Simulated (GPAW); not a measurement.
Entries from a set of simulations; values are calculated unless marked as measured.

### A Na chain with an Fe atom bridging one bond: relaxation, then transmission at several levels

The cell holds 15 atoms: 14 Na and 1 Fe. Cell: a = 9.000 Å, b = 9.000 Å, c = 46.400 Å, α = 90.0°, β = 90.0°, γ = 90.0°. Regions: left lead, 7 atoms (7 Na); channel, 1 atom (1 Fe); right lead, 7 atoms (7 Na). Vacuum lies along a and b. The structure is stacked along c, and the current runs across the ab planes.

- method: GPAW LCAO, PAW setups; Landauer transmission from Green's functions with principal layers (ASE), zero bias (and 2 further levels or steps)
- program: GPAW 26.7.0
- settings of one run: DZP basis, PBE, grid spacing 0.18 Å, smearing width 0.1 eV, energies (-2, 2, 0.025) eV, broadening 0.0001 eV, 1×1×2 SCF mesh, 9 k-points along the leads, period 13.2 Å, temperature 300 K, bias (0.1, 0.2, 0.5, 1, 1.5, 2) V, collinear spin, starting moments on Fe, summing to 3 μB
- cost: 6 runs, 65 min in all on 1 thread of Arm Neoverse V1, shared host (the runs of this entry)
- notes: The leads kept an estimated spacing and the cell its length, so the junction may be under some tension or compression. The geometry comes from the orbital basis, which tends to overbind, and kept the symmetry of the start, so a structure of lower symmetry may lie lower. The currents use the zero-bias T(E) throughout, which holds only while the bias is small against the distance to the nearest feature. One magnetic start was tried; another order may lie lower. Within about eight thermal energies of the Fermi level ln T(E) bends sharply from one computed energy to the next, or the lead’s channel count changes, so the thermal averages, above all the thermopower, rest on an interpolation that may be rough.
- conductance: 0.0256 G₀
- transmission at the Fermi level, mean of the spins: 0.0206

In the dzp basis the junction conducts 0.0256 G₀ at 300 K, with T = 0.0206 as the mean of the two spins at the Fermi level; no smaller basis tried comes within 10 % of that conductance. Relaxation moved atoms by up to 0.16 Å and took the conductance from 0.470 to 0.0256 G₀, as a ratio a larger change than the step from dzp to the minimal basis.

[Hosts, paths, dates, database ids (printed as entryN), source tags and the programs' standing remarks are cut or masked in the printed files.]
